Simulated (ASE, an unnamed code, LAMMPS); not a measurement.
# LiCl/NaCl superlattice along [001] (432 atoms): a short ab initio trajectory

How do the atoms of LiCl/NaCl superlattice along [001] (432 atoms) move, and what local order do they keep?

Method: Kohn-Sham DFT, PBE, PAW (set soft_2), plane waves, in the unnamed code.

## Step 1: The structure

The cell holds 432 atoms: 144 Li, 216 Cl and 72 Na. Its edges and angles: a = 23.928 Å, b = 23.928 Å, c = 15.472 Å, α = 90.0°, β = 90.0°, γ = 90.0°. It derives from LiCl and NaCl. Rock-salt lattice with in-plane constant 5.64 Å; 2 periods of LiCl and 1 of NaCl along [001], 6 x 6 in-plane cells; the two parts stretched along z by 0.8548 and 1.0; minimised with a classical potential (one cell length free). Regions: LiCl, 288 atoms (144 Li and 144 Cl); NaCl, 144 atoms (72 Na and 72 Cl).

Limits known from the start: The host structure and its lattice constant were typed by rule, without a check against the phase diagram. Only the Γ point is sampled, in a cell whose shortest periodic width is 15 Å.

## Step 2: Dynamics started at 600 K

Without a thermostat the total energy must stay constant, which tests forces and time step. The time step is 1.0 fs.

The input, input.yaml:

```yaml
crystal:
  lattice:
    - [23.92849, 0.0, 0.0]
    - [0.0, 23.92849, 0.0]
    - [0.0, 0.0, 15.47183]
  atoms:
    - { symbol: Li, position: [0.0, 0.0, 0.9847] }
    - { symbol: Cl, position: [0.08333, 0.91667, 0.98726] }
    - { symbol: Li, position: [0.16667, 0.0, 0.9847] }
    - { symbol: Cl, position: [0.25, 0.91667, 0.98726] }
    [... 422 atom lines left out ...]
    - { symbol: Na, position: [0.58333, 0.91667, 0.81341] }
    - { symbol: Cl, position: [0.66667, 0.83333, 0.81806] }
    - { symbol: Na, position: [0.75, 0.91667, 0.81341] }
    - { symbol: Cl, position: [0.83333, 0.83333, 0.81806] }
    - { symbol: Na, position: [0.91667, 0.91667, 0.81341] }
    - { symbol: Cl, position: [0.0, 0.83333, 0.81806] }
kpoints:
  mp_grid: { grid: [1, 1, 1] }
hamiltonian:
  xc: pbe
scf:
  occupations: { method: fixed }
output:
  forces: true
md:
  timestep: 1.0
  n_steps: 113
  ensemble: nve
  temperature: 600
  initial_velocities: maxwell_boltzmann
  seed: 5750
```

Command:

```sh
dft run input.yaml --threads 32 --pin off --max-ram 143360MiB --backend cuda --events-out ev --progress --plain --runs-dir out
```

It took 3.6 min on 1 × NVIDIA GB200 with 32 threads of Arm Neoverse V2, shared host; peak memory 2 GiB.

That memory is the host's; the program planned up to 33.2 GiB on the GPU. Forces of this run were stored rounded, and per-atom blocks of the log weren't kept.

The program notes that it switched symmetry off.

Rows from the run:

```
time (fs)  T (K)  potential (meV/atom)  conserved (meV/atom)
      0.0    600                   0.0                  0.00
      8.0    568                   4.2                  0.00
     16.0    487                  14.6                  0.01
     22.0    416                  23.8                  0.01
     30.0    336                  34.1                  0.01
     38.0    290                  40.0                  0.01
     46.0    272                  42.3                  0.01
     54.0    268                  42.8                  0.01
     60.0    270                  42.6                  0.01
     68.0    278                  41.5                  0.01
     76.0    290                  40.0                  0.01
     84.0    302                  38.4                  0.01
     92.0    314                  36.8                  0.01
     98.0    321                  35.9                  0.01
    106.0    323                  35.7                  0.01
    113.0    320                  36.2                  0.01
```

Mean square displacement against time lag:

```csv
time lag (fs),Cl (Å²),Li (Å²),Na (Å²)
1.0,2.4e-5,1.4e-4,3.0e-5
3.0,2.1e-4,0.00126,2.7e-4
5.0,5.9e-4,0.00347,7.5e-4
8.0,0.00148,0.00876,0.00188
10.0,0.00229,0.0135,0.00290
12.0,0.00327,0.0192,0.00413
15.0,0.00503,0.0294,0.00631
17.0,0.00638,0.0371,0.00799
19.0,0.00788,0.0455,0.00982
22.0,0.0104,0.0593,0.0128
24.0,0.0122,0.0691,0.0150
26.0,0.0141,0.0793,0.0173
29.0,0.0171,0.0952,0.0209
31.0,0.0192,0.106,0.0234
33.0,0.0214,0.117,0.0260
36.0,0.0249,0.134,0.0299
38.0,0.0272,0.145,0.0326
40.0,0.0296,0.156,0.0353
43.0,0.0333,0.172,0.0394
45.0,0.0358,0.182,0.0421
47.0,0.0383,0.192,0.0448
50.0,0.0420,0.207,0.0488
52.0,0.0446,0.216,0.0514
54.0,0.0471,0.225,0.0540
57.0,0.0509,0.238,0.0577
```

Over the second half of 113 fs the temperature averages 301 K, rising from about 274 to 322 K (means over the first and last quarter of that half). The conserved energy stays within 0.01 meV/atom. The mean temperature of 301 K lies well off the 600 K of the input: without a thermostat, part of the starting kinetic energy flows into potential energy (about half from a start near a minimum). The count of bonds goes from 1296 in the first frame to 1196 in the last, by one set of cutoffs: 101 pairs passed out of them and 1 came within. The run spans 0.11 ps, too short for its means to be equilibrium values.

## Step 3: Local order late in the run

The g(r) is a mean over the second half; what follows it is taken at the last frame.

Density 1.93 g/cm³, 20.51 Å³ an atom.

Mean of 16 frames. Pair distribution functions g(r), in bins of 0.2 Å:

```
r (Å)  total  Cl-Cl  Cl-Li  Cl-Na  Li-Li  Li-Na  Na-Na
 2.10   0.11   0.00   0.34   0.00   0.00   0.00   0.00
 2.30   1.24   0.00   3.71   0.01   0.00   0.00   0.00
 2.50   1.48   0.00   4.15   0.58   0.00   0.00   0.00
 2.70   1.67   0.00   2.10   5.79   0.01   0.00   0.00
 2.90   1.15   0.00   1.19   4.42   0.18   0.00   0.00
 3.10   0.59   0.01   0.83   1.17   0.98   0.00   0.00
 3.30   0.66   0.33   0.77   0.27   2.21   0.24   0.11
 3.50   1.04   1.75   0.39   0.06   3.15   0.77   0.92
 3.70   1.59   3.54   0.25   0.01   2.96   1.53   4.63
 3.90   1.71   3.65   0.30   0.00   2.58   1.53   8.86
 4.10   1.26   2.34   0.42   0.01   1.87   1.11   7.12
 4.30   0.90   1.18   0.80   0.18   1.50   0.67   2.40
 4.50   0.76   0.32   1.17   0.69   1.12   0.31   0.69
 4.70   0.80   0.25   1.25   1.31   0.72   0.14   0.12
 4.90   0.81   0.31   1.11   1.54   0.70   0.27   0.00
 5.10   0.68   0.31   0.81   1.27   0.61   0.44   0.11
 5.30   0.56   0.35   0.85   0.46   0.44   0.40   0.79
 5.50   0.80   0.73   1.17   0.35   0.65   0.30   2.15
 5.70   1.03   0.75   1.65   0.65   0.94   0.30   1.81
 5.90   1.13   0.59   1.73   1.43   1.07   0.23   0.92
 6.10   1.34   0.68   1.56   2.63   1.33   0.47   0.30
 6.30   1.46   1.00   1.47   2.66   1.45   0.94   0.42
 6.50   1.40   1.48   1.14   1.69   1.46   1.64   0.76
 6.70   1.28   2.01   0.76   0.65   1.39   1.83   1.92
 6.90   1.00   1.89   0.40   0.13   1.18   1.48   2.63
 7.10   0.74   1.35   0.24   0.03   1.24   1.14   1.81
 7.30   0.57   0.85   0.30   0.07   1.06   1.02   0.69
 7.50   0.60   0.74   0.51   0.15   0.92   0.98   0.22
```

Bonds by pair of elements; cutoffs follow the first minimum of g(r), held within bounds set by covalent radii, and pairs that aren't listed don't count as bonded:

```
pair A-B  cutoff (Å)  bonds  mean length (Å)  spread (Å)  shortest (Å)  B about A  A about B
   Cl-Li        3.33    764             2.63       0.293          2.10       3.54       5.31
   Cl-Na        3.67    432             2.85        0.17          2.41          2          6
```

How many atoms have how many bonded neighbours:

| element | mean | 3 | 4 | 5 | 6 |
| --- | --- | --- | --- | --- | --- |
| Cl | 5.54 | 0 | 17 | 66 | 133 |
| Li | 5.31 | 1 | 23 | 51 | 69 |
| Na | 6 | 0 | 0 | 0 | 72 |

Bond angles, per cent of each kind in bins of 5°:

| angle (°) | Cl-Li-Cl | Li-Cl-Li | Cl-Na-Cl | Na-Cl-Na | Li-Cl-Na |
| --- | --- | --- | --- | --- | --- |
| 55–60 | 0.0 | 0.1 | 0.0 | 0.0 | 0.0 |
| 60–65 | 0.0 | 0.1 | 0.0 | 0.0 | 0.0 |
| 65–70 | 0.2 | 0.4 | 0.0 | 0.0 | 0.0 |
| 70–75 | 0.9 | 2.1 | 0.8 | 0.6 | 0.8 |
| 75–80 | 5.2 | 6.6 | 4.2 | 4.0 | 3.4 |
| 80–85 | 12.6 | 12.5 | 12.2 | 12.8 | 13.9 |
| 85–90 | 17.9 | 16.3 | 23.6 | 30.0 | 18.7 |
| 90–95 | 15.4 | 16.5 | 23.4 | 22.4 | 18.5 |
| 95–100 | 13.2 | 11.6 | 11.2 | 8.5 | 10.8 |
| 100–105 | 7.8 | 7.4 | 3.6 | 1.2 | 6.5 |
| 105–110 | 4.0 | 4.0 | 0.9 | 0.6 | 3.4 |
| 110–115 | 1.7 | 2.2 | 0.0 | 0.0 | 1.4 |
| 115–120 | 0.8 | 0.8 | 0.0 | 0.0 | 0.9 |
| 120–125 | 0.4 | 0.4 | 0.0 | 0.0 | 0.0 |
| 125–130 | 0.2 | 0.0 | 0.0 | 0.0 | 0.0 |
| 130–135 | 0.4 | 0.1 | 0.0 | 0.0 | 0.0 |
| 135–140 | 0.2 | 0.1 | 0.0 | 0.0 | 0.0 |
| 140–145 | 0.4 | 0.1 | 0.0 | 0.0 | 0.6 |
| 145–150 | 1.3 | 0.3 | 0.0 | 0.0 | 0.6 |
| 150–155 | 2.0 | 1.4 | 0.0 | 0.0 | 1.1 |
| 155–160 | 2.5 | 2.3 | 1.0 | 0.7 | 1.8 |
| 160–165 | 2.7 | 2.9 | 2.0 | 2.2 | 2.8 |
| 165–170 | 4.7 | 4.2 | 5.5 | 4.9 | 6.3 |
| 170–175 | 4.2 | 5.3 | 8.2 | 8.1 | 5.6 |
| 175–180 | 1.4 | 2.2 | 3.2 | 4.2 | 2.8 |

Bond angles (no mean is given where the spread exceeds 20°):

```
   angle  count  mean (°)  spread (°)
Cl-Li-Cl   1686         -           -
Li-Cl-Li   1390         -           -
Cl-Na-Cl   1080         -           -
Na-Cl-Na    720         -           -
Li-Cl-Na    647         -           -
```

Bond length by coordination (bonds to H left out):

```
element  coordination  atoms  mean bond length (Å)
     Cl             4     17                  2.48
     Cl             5     66                  2.62
     Cl             6    133                  2.76
     Li             3      1                  2.27
     Li             4     23                  2.44
     Li             5     51                  2.60
     Li             6     69                  2.69
```

First main peaks of g(r), for some of the pairs, lie near 2.47 Å (Cl-Li), 2.79 Å (Cl-Na), 3.58 Å (Li-Li) and 3.98 Å (Na-Na). With the cutoffs above, 62 % of Cl atoms have 6, 48 % of Li atoms have 6 and all Na atoms have 6 bonded neighbours.

## Step 4: Single point at the last frame

The last frame is solved once more, with the analyses that the dynamics left out.

The input, input.yaml:

```yaml
crystal:
  lattice:
    - [23.92849, 0.0, 0.0]
    - [0.0, 23.92849, 0.0]
    - [0.0, 0.0, 15.47183]
  atoms:
    - { symbol: Li, position: [0.01178, 0.98117, 0.99112] }
    - { symbol: Cl, position: [0.08279, 0.90852, 0.0205] }
    - { symbol: Li, position: [0.15097, 0.02478, 0.98926] }
    - { symbol: Cl, position: [0.25053, 0.89996, 0.9906] }
    [... 422 atom lines left out ...]
    - { symbol: Na, position: [0.5852, 0.92249, 0.82724] }
    - { symbol: Cl, position: [0.67198, 0.83732, 0.81226] }
    - { symbol: Na, position: [0.74771, 0.92069, 0.82673] }
    - { symbol: Cl, position: [0.83632, 0.83288, 0.82418] }
    - { symbol: Na, position: [0.91203, 0.91049, 0.81117] }
    - { symbol: Cl, position: [0.00519, 0.83056, 0.84074] }
kpoints:
  mp_grid: { grid: [1, 1, 1] }
hamiltonian:
  xc: pbe
scf:
  occupations: { method: fixed }
output:
  forces: true
  stress: true
  populations: true
  dos:
    method: { smearing: { sigma: 0.1 } }
    de: 0.1
    projected: { site_lists: { Cl: [Cl], Li: [Li], Na: [Na] } }
  eigenvalues: true
  write_density: true
  write_potential: true
  volumetric_format: npy
  elf: true
```

Elapsed: 9 s, on 1 × NVIDIA GB200 with 32 threads; peak memory 3.4 GiB; 31 s of CPU time.

That memory is the host's; the program planned up to 33.8 GiB on the GPU.

Read from the output:

```
free energy                                      : -370426.9709 eV
free energy per atom                             : -857.4698 eV/atom
SCF cycles                                       : 8
pressure                                         : 0.5132 GPa
r.m.s. force component                           : 0.2584 eV/Å
longest force                                    : 1.17 eV/Å
Fermi energy                                     : 1.326 eV
gap (highest filled to lowest empty level) : 4.501 eV
spilling of the projection                       : 0.004367
```

Neighbours are counted within 3.33 Å (Cl-Li), 3.67 Å (Cl-Na), the cutoffs taken from the dynamics.

Length of the force by element and coordination:

```
element  coordination  atoms  mean length of the force (eV/Å)  spread   least   most
     Cl           all    216                            0.429   0.210  0.0471   1.17
     Cl             4     17                            0.441   0.183   0.207  0.996
     Cl             5     66                            0.468   0.207   0.110  0.960
     Cl             6    133                            0.409   0.212  0.0471   1.17
     Li           all    144                            0.374    0.17   0.035  0.874
     Li             3      1                            0.872       0   0.872  0.872
     Li             4     23                            0.428   0.161   0.167  0.866
     Li             5     51                            0.374   0.177   0.035  0.707
     Li             6     69                            0.349   0.153  0.0996  0.874
     Na           all     72                            0.371   0.201  0.0575   1.09
```

Löwdin charges by element and coordination (they lack the spilled electrons, 0.026 e an atom on average):

```csv
element,coordination,atoms,mean charge (e),spread,least,most
Cl,all,216,-0.646,0.0106,-0.669,-0.623
Cl,4,17,-0.649,0.0053,-0.657,-0.638
Cl,5,66,-0.644,0.0085,-0.669,-0.628
Cl,6,133,-0.647,0.0118,-0.666,-0.623
Li,all,144,0.696,0.0065,0.681,0.717
Li,3,1,0.711,0,0.711,0.711
Li,4,23,0.702,0.0061,0.692,0.717
Li,5,51,0.697,0.0053,0.688,0.713
Li,6,69,0.693,0.0053,0.681,0.703
Na,all,72,0.704,0.0038,0.696,0.716
```

By region:

| region | atoms | mean length of the force (eV/Å) |
| --- | --- | --- |
| LiCl | 288 | 0.419 |
| NaCl | 144 | 0.366 |

States in the cell by windows of 1 eV, zero at the Fermi level; some projections on atomic orbitals stand beside the total:

| from (eV) | to (eV) | total | Cl p | Cl s |
| --- | --- | --- | --- | --- |
| -18 | -15 | 0.0 | 0.0 | 0.0 |
| -15 | -14 | 1.9 | 0.0 | 1.7 |
| -14 | -13 | 267.3 | 0.2 | 245.6 |
| -13 | -12 | 162.9 | 0.2 | 155.7 |
| -12 | -4 | 0.0 | 0.0 | 0.0 |
| -4 | -3 | 18.1 | 16.5 | 0.1 |
| -3 | -2 | 387.4 | 355.5 | 2.1 |
| -2 | -1 | 559.7 | 542.7 | 1.6 |
| -1 | 0 | 328.9 | 324.6 | 0.4 |
| 0 | 1 | 2.0 | 2.0 | 0.0 |
| 1 | 4 | 0.0 | 0.0 | 0.0 |
| 4 | 5 | 5.1 | 0.3 | 1.0 |

With fixed occupations the program's Fermi level is the highest filled level; weight inside the gap is the broadening of levels at its edges.

Between -26 and -18 eV lie 432 more states.

The stored curve holds about 2160 of the 2592 electrons; the rest, give or take the few that broadening carries across the Fermi level, lie in deeper levels below its range.

Not all projections were asked for or kept, so they needn't add up to the total.

The levels nearest the highest filled one (over half full), pooled over k-points and spins:

```csv
level less the highest filled one (eV),occupation
-0.211,2
-0.181,2
-0.170,2
-0.0893,2
-0.0205,2
0,2
4.50,0
4.88,0
5.01,0
5.09,0
5.10,0
5.35,0
```

Planar average of the electrostatic potential energy along the normal, with the Fermi level as zero, after a running mean with a triangular window 4 Å wide at its base:

```
height (Å)  potential energy (eV)
       0.0                   0.66
       0.4                   0.65
       0.9                   0.72
       1.3                   0.74
       1.7                   0.71
       2.1                   0.64
       2.6                   0.61
       3.0                   0.64
       3.4                   0.66
       4.0                   0.63
       4.4                   0.62
       4.9                   0.66
       5.3                   0.73
       5.7                   0.77
       6.2                   0.74
       6.6                   0.67
       7.0                   0.67
       7.4                   0.83
       7.9                   0.96
       8.3                   0.86
       8.7                   0.55
       9.2                   0.10
       9.6                  -0.28
      10.0                  -0.18
      10.5                   0.33
      10.9                   0.75
      11.3                   0.83
      11.9                   0.45
      12.3                  -0.09
      12.7                  -0.33
      13.2                  -0.03
      13.6                   0.46
      14.0                   0.82
      14.5                   0.99
      14.9                   0.91
      15.3                   0.70
```

Mean Löwdin charges: Cl -0.65, Li +0.70, Na +0.70 e (they miss 0.44 % of the electrons, so they add up to more than the cell's charge).

## Step 5: Results

| Item | Value |
| --- | --- |
| mean temperature, second half | 300.7 K |
| temperature swing, second half | 19.52 K |
| slope of the conserved energy against time, by least squares | 0.0035 meV/atom/ps |
| free energy per atom | -857.4698 eV/atom |
| density | 1.933 g/cm³ |
| pressure | 0.5132 GPa |
| r.m.s. force component | 0.2584 eV/Å |
| gap (highest filled to lowest empty level) | 4.501 eV |
| wall time of the 2 DFT runs | 3.7 min |

In words: Over the second half of 113 fs the temperature averages 301 K, rising from about 274 to 322 K (means over the first and last quarter of that half). The conserved energy stays within 0.01 meV/atom. The mean temperature of 301 K lies well off the 600 K of the input: without a thermostat, part of the starting kinetic energy flows into potential energy (about half from a start near a minimum). The count of bonds goes from 1296 in the first frame to 1196 in the last, by one set of cutoffs: 101 pairs passed out of them and 1 came within. The run spans 0.11 ps, too short for its means to be equilibrium values. With the cutoffs above, 62 % of Cl atoms have 6, 48 % of Li atoms have 6 and all Na atoms have 6 bonded neighbours. Between filled and empty levels lie 4.50 eV at Γ alone; the mesh holds the band edges only if they fold onto it, so the gap at this level can be narrower or closed, while semilocal functionals tend to narrow gaps against experiment.

**Limits.** The pressure of a single frame lacks the kinetic term, about 0.20 GPa here.

[Logs are printed without paths, hosts, clocks, repeated set-up lines and the standing remarks that a program may print on its own settings, such as how far it seeks lower states.]

[Hosts, paths, dates, database ids (printed as entryN), source tags and the programs' standing remarks are cut or masked in the printed files.]
